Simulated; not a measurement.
## Simulated STM of Cu(100)-(3x1)-S, hollow site

Wanted: filled- and empty-state images of Cu(100)-(3x1)-S, hollow site.

Calculated with an electronic-structure code; plane-wave DFT, PBE-D3(BJ), built-in PAW, in the first sound run; inputs show where later runs differ.

## 1. The starting structure

The cell holds 13 atoms: 12 Cu and 1 S. Its edges and angles: a = 7.658 Å, b = 2.553 Å, c = 24.022 Å, α = 90.0°, β = 90.0°, γ = 90.0°. Vacuum lies along c.

## 2. Relaxing the slab

The structure is relaxed first, because levels and dipoles at a surface follow the positions of the outer atoms.

Contents of input.yaml:

```yaml
crystal:
  lattice:
    - [7.6579664403, 0.0, 0.0]
    - [0.0, 2.5526554801, 0.0]
    - [0.0, 0.0, 24.0223428384]
  atoms:
    - { symbol: Cu, position: [0.16666667, 0.5, 0.3538372613] }
    - { symbol: Cu, position: [0.5, 0.5, 0.3538372613] }
    - { symbol: Cu, position: [0.83333333, 0.5, 0.3538372613] }
    - { symbol: Cu, position: [0.0, 0.0, 0.4289756444] }
    - { symbol: Cu, position: [0.33333333, 0.0, 0.4289756444] }
    - { symbol: Cu, position: [0.66666667, 0.0, 0.4289756444] }
    - { symbol: Cu, position: [0.16666667, 0.5, 0.5041140276] }
    - { symbol: Cu, position: [0.5, 0.5, 0.5041140276] }
    - { symbol: Cu, position: [0.83333333, 0.5, 0.5041140276] }
    - { symbol: Cu, position: [0.0, 0.0, 0.5792524107] }
    - { symbol: Cu, position: [0.33333333, 0.0, 0.5792524107] }
    - { symbol: Cu, position: [0.66666667, 0.0, 0.5792524107] }
    - { symbol: S, position: [0.1666666667, 0.5, 0.6461627387] }
kpoints:
  mp_grid: { grid: [4, 11, 1] }
hamiltonian:
  xc: pbe
  dispersion: d3bj
scf:
  occupations: { method: fermi_dirac, width: 0.1 }
  convergence: { dr2_threshold: 1.0e-08 }
efield:
  axis: 3
  dipole_correction: true
  ramp_position: 0.97
  ramp_width: 0.06
relax:
  f_tol: 0.015
  max_steps: 90
  constraints: [{ sites: [0, 1, 2, 3, 4, 5] }]
output:
  write_potential: true
  write_density: true
  volumetric_format: npy
```

The run is started by

```
dft run input.yaml --threads 8 --pin off --max-ram 12288MiB --backend cpu --events-out ev --progress --plain --runs-dir out
```

Numbers of over 12 decimals in the logs are rounded to 6 here.

The log of the run:

```text
Engine: dft, aarch64-unknown-linux-gnu
Pseudopotentials: kind: paw
Pseudopotential: Cu, paw, valence charge 19, recommended cutoff 420 eV (normal), Cu.paw
Pseudopotential: S, paw, valence charge 6, recommended cutoff 420 eV (normal), S.paw
Functional definition: PBE
  parameter kappa = 0.804
  parameter beta = 0.066725
  exchange = pbe_x(kappa = kappa, mu = beta*pi^2/3)
  correlation = pbe_c(beta = beta)
Crystal: 13 atoms, lattice volume = 469.592 Å³
Basis set: ecut = 420 eV, 9233 PW (Γ), exchange–correlation on 108×36×324 points (8 copies of the dense FFT grid, shifted against one another)
Bands: 141, of which v1, the nominal top of the filled ones, is band 117 counted from 1 (116 counted from 0)
Symmetry: 4 space group operations
Space group: Pmm2 (ITA 25), of the structure as read, at distance tolerance 7.8e-5 Å
k-points: 18 of 44
Non-local potential: Cu, projectors of the file, l = 0: 3, l = 1: 2, l = 2: 3, l = 3: 1
Non-local potential: S, projectors of the file, l = 0: 2, l = 1: 2, l = 2: 2
PAW form: soft (Blöchl's): semilocal exchange-correlation on the pseudo side does not see the compensation charge
PAW one-centre angular grid: Cu, 590 points (default); XC on 64 Gauss nodes
PAW one-centre angular grid: S, 110 points (default); XC on 64 Gauss nodes
Initial density: superposition of atomic densities (neutral atoms: chi_scale 0, normalization atom), corrected by the library's trained network
Initial wavefunctions: pseudopotential atomic-orbital guess
Functional: x = pbe(κ = 0.804, μ = 0.219515), c = pbe(β = 0.066725)
SCF iter   1: F=—  HF=-80406.704798 eV  |F-HF|=—  |Δ(HF+E_count)|=         —  Δρ=2.89e-3  dr2=1.33e-1  ethr=1.77e-3  p=-0.035 e·Å  D=-1.35e-2 V/Å  ΔV_dip=0.32 eV  dr2_dipole=2.52e-2  V_vac-E_F(+/−)=4.77/4.44 eV  ⟨swp⟩=7.9  Hψ=11158  notcnv=0  defer=144
efield: sawtooth ramp at fractional position 0.9700 (set: `efield.ramp_position`, or a place that a band, a saddle search or an elastic batch's reference lends), width 0.0600; the density the first Hamiltonian is built on has a dipole p = -0.035 e·Å; the dipole correction subtracts the counter field D = -1.35e-2 V/Å, which shifts the + side's vacuum level by +0.32 eV against the − side's; the planar-averaged density in the ramp window peaks in size at 3.0e-5 e/Å³
preconditioner: auto → LDOS  [metal: Δε(μ)=0.007 eV  Ē_g=8.133 eV  σ=0.100 eV  W_gap=0.02  n_scr=78 (ndim 8)  ℏωp=20.1 eV  f_vac=0.621  D(μ)=4.86/eV (n_scr^D=28)  β→1.0]
SCF iter   2: F=—  HF=-80406.726530 eV  |F-HF|=—  |Δ(HF+E_count)|=   2.17e-2  Δρ=4.86e-3  dr2=7.85e-2  ethr=5.67e-5  p=-0.047 e·Å  D=-1.82e-2 V/Å  ΔV_dip=0.44 eV  dr2_dipole=5.31e-5  V_vac-E_F(+/−)=5.00/4.56 eV  ⟨swp⟩=2.5  Hψ=4476  notcnv=0  defer=218
SCF iter   3: F=—  HF=-80406.709957 eV  |F-HF|=—  |Δ(HF+E_count)|=   1.66e-2  Δρ=7.26e-4  dr2=4.67e-3  ethr=3.35e-5  p=-0.045 e·Å  D=-1.72e-2 V/Å  ΔV_dip=0.41 eV  dr2_dipole=3.56e-4  V_vac-E_F(+/−)=4.97/4.55 eV  ⟨swp⟩=2.0  Hψ=3506  notcnv=0  defer=218
SCF iter   4: F=—  HF=-80406.709674 eV  |F-HF|=—  |Δ(HF+E_count)|=   2.83e-4  Δρ=6.78e-4  dr2=1.95e-3  ethr=2.00e-6  p=-0.042 e·Å  D=-1.62e-2 V/Å  ΔV_dip=0.39 eV  dr2_dipole=1.61e-4  V_vac-E_F(+/−)=4.93/4.54 eV  ⟨swp⟩=2.9  Hψ=4444  notcnv=0  defer=218
SCF iter   5: F=—  HF=-80406.709494 eV  |F-HF|=—  |Δ(HF+E_count)|=   1.79e-4  Δρ=2.39e-4  dr2=2.01e-4  ethr=8.35e-7  p=-0.042 e·Å  D=-1.62e-2 V/Å  ΔV_dip=0.39 eV  dr2_dipole=6.28e-6  V_vac-E_F(+/−)=4.94/4.56 eV  ⟨swp⟩=2.0  Hψ=3511  notcnv=0  defer=218
SCF iter   6: F=—  HF=-80406.709509 eV  |F-HF|=—  |Δ(HF+E_count)|=   1.45e-5  Δρ=8.81e-5  dr2=4.71e-5  ethr=8.58e-8  p=-0.042 e·Å  D=-1.61e-2 V/Å  ΔV_dip=0.39 eV  dr2_dipole=1.64e-7  V_vac-E_F(+/−)=4.94/4.56 eV  ⟨swp⟩=2.0  Hψ=3568  notcnv=0  defer=218
SCF iter   7: F=—  HF=-80406.709634 eV  |F-HF|=—  |Δ(HF+E_count)|=   1.25e-4  Δρ=5.75e-5  dr2=1.59e-5  ethr=2.01e-8  p=-0.042 e·Å  D=-1.60e-2 V/Å  ΔV_dip=0.38 eV  dr2_dipole=4.52e-7  V_vac-E_F(+/−)=4.94/4.56 eV  ⟨swp⟩=2.0  Hψ=3508  notcnv=0  defer=218
SCF iter   8: F=—  HF=-80406.710163 eV  |F-HF|=—  |Δ(HF+E_count)|=   5.29e-4  Δρ=2.86e-5  dr2=3.33e-6  ethr=6.78e-9  p=-0.041 e·Å  D=-1.60e-2 V/Å  ΔV_dip=0.38 eV  dr2_dipole=1.29e-7  V_vac-E_F(+/−)=4.95/4.56 eV  ⟨swp⟩=2.0  Hψ=3532  notcnv=0  defer=218
SCF iter   9: F=—  HF=-80406.710163 eV  |F-HF|=—  |Δ(HF+E_count)|=   4.85e-7  Δρ=6.47e-6  dr2=2.61e-7  ethr=1.42e-9  p=-0.041 e·Å  D=-1.59e-2 V/Å  ΔV_dip=0.38 eV  dr2_dipole=1.84e-8  V_vac-E_F(+/−)=4.95/4.56 eV  ⟨swp⟩=2.0  Hψ=3515  notcnv=0  defer=218
SCF iter  10: F=—  HF=-80406.710164 eV  |F-HF|=—  |Δ(HF+E_count)|=   9.95e-7  Δρ=4.10e-6  dr2=6.26e-8  ethr=1.12e-10  p=-0.041 e·Å  D=-1.59e-2 V/Å  ΔV_dip=0.38 eV  dr2_dipole=1.44e-9  V_vac-E_F(+/−)=4.95/4.56 eV  ⟨swp⟩=2.3  Hψ=3579  notcnv=0  defer=218
SCF iter  11: F=—  HF=-80406.710165 eV  |F-HF|=—  |Δ(HF+E_count)|=   2.83e-7  Δρ=2.14e-6  dr2=2.35e-8  ethr=2.67e-11  p=-0.041 e·Å  D=-1.59e-2 V/Å  ΔV_dip=0.38 eV  dr2_dipole=4.70e-9  V_vac-E_F(+/−)=4.95/4.56 eV  ⟨swp⟩=2.0  Hψ=3489  notcnv=0  defer=218
SCF iter  12: F=-80406.710165 eV  HF=-80406.710165 eV  |F-HF|=5.02e-8  |Δ(HF+E_count)|=   6.86e-8  Δρ=7.28e-7  dr2=2.34e-9  ethr=4.27e-12  p=-0.041 e·Å  D=-1.59e-2 V/Å  ΔV_dip=0.38 eV  dr2_dipole=1.80e-11  V_vac-E_F(+/−)=4.95/4.56 eV  ⟨swp⟩=9.1  Hψ=16704  notcnv=0
SCF 1 converged in 12 iterations: F = -80406.710165 eV  dr2 = 2.34e-9
  greatest PAW one-centre occupation: 1.000 electrons in one spin orbital (limit 2), on the Cu atom at site 11 (counted from 0), in its partial waves of l = 0
relax step   1: F+E_penalty+E_count = -80406.71016481 eV  Δ(F+E_penalty+E_count) = +0.000e0 eV  max|allowed force component| = 4.644e-1 eV/Å  Δτ_max = 0.0000 Å  (12 SCF iters, accepted)
Initial density: handed on by an earlier stage of this run
Initial wavefunctions: those handed on with the density
iter 1 solved again at ethr=9.00e-6 eV; its pass at ethr=3.10e-3 eV (dr2=2.11e-2 eV) is discarded
SCF iter   1: F=—  HF=-80406.760359 eV  |F-HF|=—  |Δ(HF+E_count)|=         —  Δρ=2.41e-3  dr2=1.96e-2  ethr=9.00e-6  p=-0.041 e·Å  D=-1.59e-2 V/Å  ΔV_dip=0.38 eV  dr2_dipole=1.91e-3  V_vac-E_F(+/−)=4.94/4.56 eV  ⟨swp⟩=2.8  Hψ=8585  notcnv=0  defer=221
[...]
SCF iter   1: F=—  HF=-80406.800127 eV  |F-HF|=—  |Δ(HF+E_count)|=         —  Δρ=1.22e-3  dr2=4.19e-3  ethr=1.45e-5  p=-0.035 e·Å  D=-1.33e-2 V/Å  ΔV_dip=0.32 eV  dr2_dipole=2.92e-4  V_vac-E_F(+/−)=4.89/4.58 eV  ⟨swp⟩=3.2  Hψ=5854  notcnv=0  defer=218
efield: sawtooth ramp at fractional position 0.9700 (set: `efield.ramp_position`, or a place that a band, a saddle search or an elastic batch's reference lends), width 0.0600; the density the first Hamiltonian is built on has a dipole p = -0.035 e·Å; the dipole correction subtracts the counter field D = -1.33e-2 V/Å, which shifts the + side's vacuum level by +0.32 eV against the − side's; the planar-averaged density in the ramp window peaks in size at 3.7e-6 e/Å³
preconditioner: auto → LDOS  [metal: Δε(μ)=0.027 eV  Ē_g=8.252 eV  σ=0.100 eV  W_gap=0.07  n_scr=78 (ndim 8)  ℏωp=20.1 eV  f_vac=0.625  D(μ)=5.12/eV (n_scr^D=28)  β→1.0]
SCF iter   2: F=—  HF=-80406.799060 eV  |F-HF|=—  |Δ(HF+E_count)|=   1.07e-3  Δρ=7.61e-4  dr2=1.85e-3  ethr=1.79e-6  p=-0.033 e·Å  D=-1.28e-2 V/Å  ΔV_dip=0.31 eV  dr2_dipole=2.65e-5  V_vac-E_F(+/−)=4.89/4.58 eV  ⟨swp⟩=2.0  Hψ=5107  notcnv=0  defer=216
SCF iter   3: F=—  HF=-80406.799011 eV  |F-HF|=—  |Δ(HF+E_count)|=   4.99e-5  Δρ=7.61e-4  dr2=1.76e-3  ethr=7.90e-7  p=-0.034 e·Å  D=-1.29e-2 V/Å  ΔV_dip=0.31 eV  dr2_dipole=5.33e-5  V_vac-E_F(+/−)=4.89/4.58 eV  ⟨swp⟩=2.3  Hψ=4515  notcnv=0  defer=216
SCF iter   4: F=—  HF=-80406.798749 eV  |F-HF|=—  |Δ(HF+E_count)|=   2.61e-4  Δρ=2.92e-4  dr2=2.73e-4  ethr=7.54e-7  p=-0.033 e·Å  D=-1.29e-2 V/Å  ΔV_dip=0.31 eV  dr2_dipole=1.11e-5  V_vac-E_F(+/−)=4.89/4.58 eV  ⟨swp⟩=2.0  Hψ=3375  notcnv=0  defer=216
SCF iter   5: F=—  HF=-80406.798710 eV  |F-HF|=—  |Δ(HF+E_count)|=   3.87e-5  Δρ=1.46e-4  dr2=6.03e-5  ethr=1.17e-7  p=-0.033 e·Å  D=-1.29e-2 V/Å  ΔV_dip=0.31 eV  dr2_dipole=1.00e-7  V_vac-E_F(+/−)=4.89/4.58 eV  ⟨swp⟩=2.0  Hψ=3645  notcnv=0  defer=216
SCF iter   6: F=—  HF=-80406.798847 eV  |F-HF|=—  |Δ(HF+E_count)|=   1.37e-4  Δρ=2.80e-5  dr2=2.64e-6  ethr=2.58e-8  p=-0.033 e·Å  D=-1.29e-2 V/Å  ΔV_dip=0.31 eV  dr2_dipole=9.78e-8  V_vac-E_F(+/−)=4.89/4.58 eV  ⟨swp⟩=2.0  Hψ=3764  notcnv=0  defer=216
SCF iter   7: F=—  HF=-80406.799334 eV  |F-HF|=—  |Δ(HF+E_count)|=   4.86e-4  Δρ=7.89e-6  dr2=2.06e-7  ethr=1.13e-9  p=-0.033 e·Å  D=-1.29e-2 V/Å  ΔV_dip=0.31 eV  dr2_dipole=2.51e-9  V_vac-E_F(+/−)=4.89/4.58 eV  ⟨swp⟩=2.1  Hψ=4170  notcnv=0  defer=216
SCF iter   8: F=—  HF=-80406.799335 eV  |F-HF|=—  |Δ(HF+E_count)|=   1.54e-6  Δρ=5.34e-6  dr2=1.04e-7  ethr=8.82e-11  p=-0.033 e·Å  D=-1.29e-2 V/Å  ΔV_dip=0.31 eV  dr2_dipole=1.52e-9  V_vac-E_F(+/−)=4.89/4.58 eV  ⟨swp⟩=2.2  Hψ=4226  notcnv=0  defer=216
SCF iter   9: F=—  HF=-80406.799336 eV  |F-HF|=—  |Δ(HF+E_count)|=   8.78e-7  Δρ=1.79e-6  dr2=1.49e-8  ethr=4.45e-11  p=-0.033 e·Å  D=-1.29e-2 V/Å  ΔV_dip=0.31 eV  dr2_dipole=1.78e-10  V_vac-E_F(+/−)=4.89/4.58 eV  ⟨swp⟩=2.2  Hψ=3507  notcnv=0  defer=216
SCF iter  10: F=-80406.799336 eV  HF=-80406.799336 eV  |F-HF|=2.35e-8  |Δ(HF+E_count)|=   4.16e-8  Δρ=6.16e-7  dr2=2.40e-9  ethr=4.27e-12  p=-0.033 e·Å  D=-1.29e-2 V/Å  ΔV_dip=0.31 eV  dr2_dipole=9.36e-13  V_vac-E_F(+/−)=4.89/4.58 eV  ⟨swp⟩=8.8  Hψ=15660  notcnv=0
SCF 5 converged in 10 iterations: F = -80406.799336 eV  dr2 = 2.40e-9
relax step   5: F+E_penalty+E_count = -80406.79933612 eV  Δ(F+E_penalty+E_count) = -4.977e-4 eV  max|allowed force component| = 8.169e-4 eV/Å  Δτ_max = 0.0104 Å  (10 SCF iters, accepted)
NSCF: frozen V_eff on 18 k-points
the band table was solved once a step of the walk had ended and its energy, with any forces and stress, was formed, with the checks that follow a solve (13205 applications of the Hamiltonian). They found nothing against the state; the energy, forces and stress were not computed again (output.eigenvalues in the input reference)
WARN: The output density's exchange-correlation potential varies sharply where the density is thin. Do not read a vacuum level from v_tot or v_xc, or from such a field of the output density. On a cell that repeats whose density bears no net charge and no dipole along the vacuum's axis use v_es (v_loc + v_h of the components); under efield.dipole_correction with no amplitude use v_es + v_field, which holds any externa [...]
SCF converged after 10 iterations
Free energy (F): -80406.799336 eV
Harris-Foulkes:  -80406.799336 eV  (|F-HF|=2.35e-8)
Internal energy: -80406.637128 eV  (E = F + TS)
E sigma→0 (E₀):  -80406.718232 eV
Entropy (-TS):   -0.162208 eV (-12.478 meV/atom)
Fermi energy:    2.277411 eV
Dipole field:    D = -0.012860 V/Å  (p = -0.033373 e·Å, saw-weighted, corrected)
Work function:   Φ+ = 4.8875 eV   Φ− = 4.5786 eV
Levels:          The Fermi level and band energies are counted from a zero that moves with the ramp; work functions are not
--- Per-component energies (eV) ---
  E_band       = -7620.974203
  E_kinetic    = 3703.850167
  E_local      = -542663.178991  (includes V_loc(G=0)·N_el)
  E_nonlocal   = 4725.635677
  E_hartree    = 266769.002212
  E_xc         = -1165.517864
  E_vxc        = -1465.633077  (∫ρ·V_xc dr)
  E_paw        = -20571.281771  (= ΣΔE_a)
  E_vpaw       = -5457.498841  (= ΣTr[D̂ρ^β])
  E_aug_tail   = 0.003399  (compensation charges beyond the density's cutoff)
  E_efield     = 0.000215  (sawtooth field / dipole correction)
  E_vefield    = -2.147986  (∫n·V_field dr)
  E_ewald      = 208800.232316
  E_disp       = -5.382488  (pairwise vdW)
  E_smearing   = -0.162208  (= −TS)
  E_closure    = 0.000000  (closes the sum)
  Σ components = -80406.799336   (vs F -80406.799336, Δ=0.00e0)
--- Forces (eV/Å), atoms counted from 1 ---
  atom   1  Cu     0.00000000     0.00000000     0.25353005
  atom   2  Cu    -0.01344644     0.00000000     0.25076415
  atom   3  Cu     0.01344644     0.00000000     0.25076415
  atom   4  Cu    -0.00316933     0.00000000    -0.28267950
  atom   5  Cu     0.00316933     0.00000000    -0.28267950
  atom   6  Cu     0.00000000     0.00000000    -0.19146340
  atom   7  Cu     0.00000000     0.00000000     0.00014568
  atom   8  Cu     0.00026916     0.00000000    -0.00002084
  atom   9  Cu    -0.00026916     0.00000000    -0.00002084
  atom  10  Cu    -0.00039331     0.00000000     0.00081689
  atom  11  Cu     0.00039331     0.00000000     0.00081689
  atom  12  Cu     0.00000000     0.00000000    -0.00073647
  atom  13  S      0.00000000     0.00000000     0.00076067
  max |Σ_I F_I| component: 2.07e-6 eV/Å
--- Band table (eV; the first three rows and the last of 18) ---
  k-point 0: bands = [... 113 lower, 0.7707, 0.8238, 0.8272, 0.8397, 1.0750, 1.8286, 2.2453, 3.0922, ... 20 higher]
  k-point 1: bands = [... 113 lower, 0.7661, 0.7907, 0.8342, 0.9543, 1.3854, 2.1474, 2.5397, 3.4361, ... 20 higher]
  k-point 2: bands = [... 113 lower, 0.7766, 0.8299, 1.0460, 1.4831, 1.9667, 2.3655, 2.8788, 3.2394, ... 20 higher]
  k-point 17: bands = [... 113 lower, 1.9023, 2.6647, 2.8125, 3.4575, 3.5016, 3.9100, 4.4734, 4.7854, ... 20 higher]
--- Relaxed structure (5 steps of the walk, 4 accepted, 0 SCFs on fresh bases) ---
  F+E_penalty+E_count = -80406.79933612 eV   max|allowed force component| = 8.169e-4 eV/Å
  atoms:
    - { symbol: Cu, position: [0.166667, 0.5, 0.3538372613] }
    - { symbol: Cu, position: [0.500000, 0.5, 0.3538372613] }
    - { symbol: Cu, position: [0.833333, 0.5, 0.3538372613] }
    - { symbol: Cu, position: [1.6666666615193186e-9, 0.0, 0.428976] }
    - { symbol: Cu, position: [0.333333, 0.0, 0.428976] }
    - { symbol: Cu, position: [0.666667, 0.0, 0.428976] }
    - { symbol: Cu, position: [0.166667, 0.5, 0.502313] }
    - { symbol: Cu, position: [0.496490, 0.5, 0.503209] }
    - { symbol: Cu, position: [0.836844, 0.5, 0.503209] }
    - { symbol: Cu, position: [-0.00889105, 0.0, 0.579429] }
    - { symbol: Cu, position: [0.342224, 0.0, 0.579429] }
    - { symbol: Cu, position: [0.666667, 0.0, 0.573699] }
    - { symbol: S, position: [0.166667, 0.5, 0.640127] }
```

The job ended after 1.7 min (8 threads of Arm Neoverse V2, shared host; peak memory 3 GiB).

The steps of the relaxation:

```tsv
step	energy less that of the first step (eV)	largest force component (eV/Å)
1	0.0000	0.4644
2	-0.0455	0.3491
3	-0.0887	0.0426
4	-0.0878	0.0580
5	-0.0892	0.0008
```

Relaxation step 4 was tried and not accepted.

Forces are held to the 4 operations that the run works with; a distortion that breaks them can't arise in this run.

The atoms that moved most (Å):

```tsv
atom	dx	dy	dz	length
S13	0.000	0.000	-0.145	0.145
Cu12	0.000	0.000	-0.133	0.133
Cu11	0.068	0.000	0.004	0.068
Cu10	-0.068	0.000	0.004	0.068
Cu7	0.000	0.000	-0.043	0.043
Cu9	0.027	0.000	-0.022	0.035
Cu8	-0.027	0.000	-0.022	0.035
```

Numbers from this step:

- energy at zero smearing: -80406.7182 eV
- work function, upper face: 4.887 eV
- work function, lower face: 4.579 eV
- dipole along the normal: -0.03337 e·Å
- step between the vacuum levels: 0.3089 eV

The relaxation took 5 steps and lowered the energy by 0.089 eV; the largest force on the free atoms ends at 8.2e-4 eV/Å.

The work function of the upper face is 4.89 eV.

(Part 1 of 3 ends here.)

[Logs are printed without paths, hosts, clocks, repeated set-up lines and the standing remarks that a program may print on its own settings, such as how far it seeks lower states.]

[Hosts, paths, dates, database ids (printed as entryN), source tags and the programs' standing remarks are cut or masked in the printed files.]
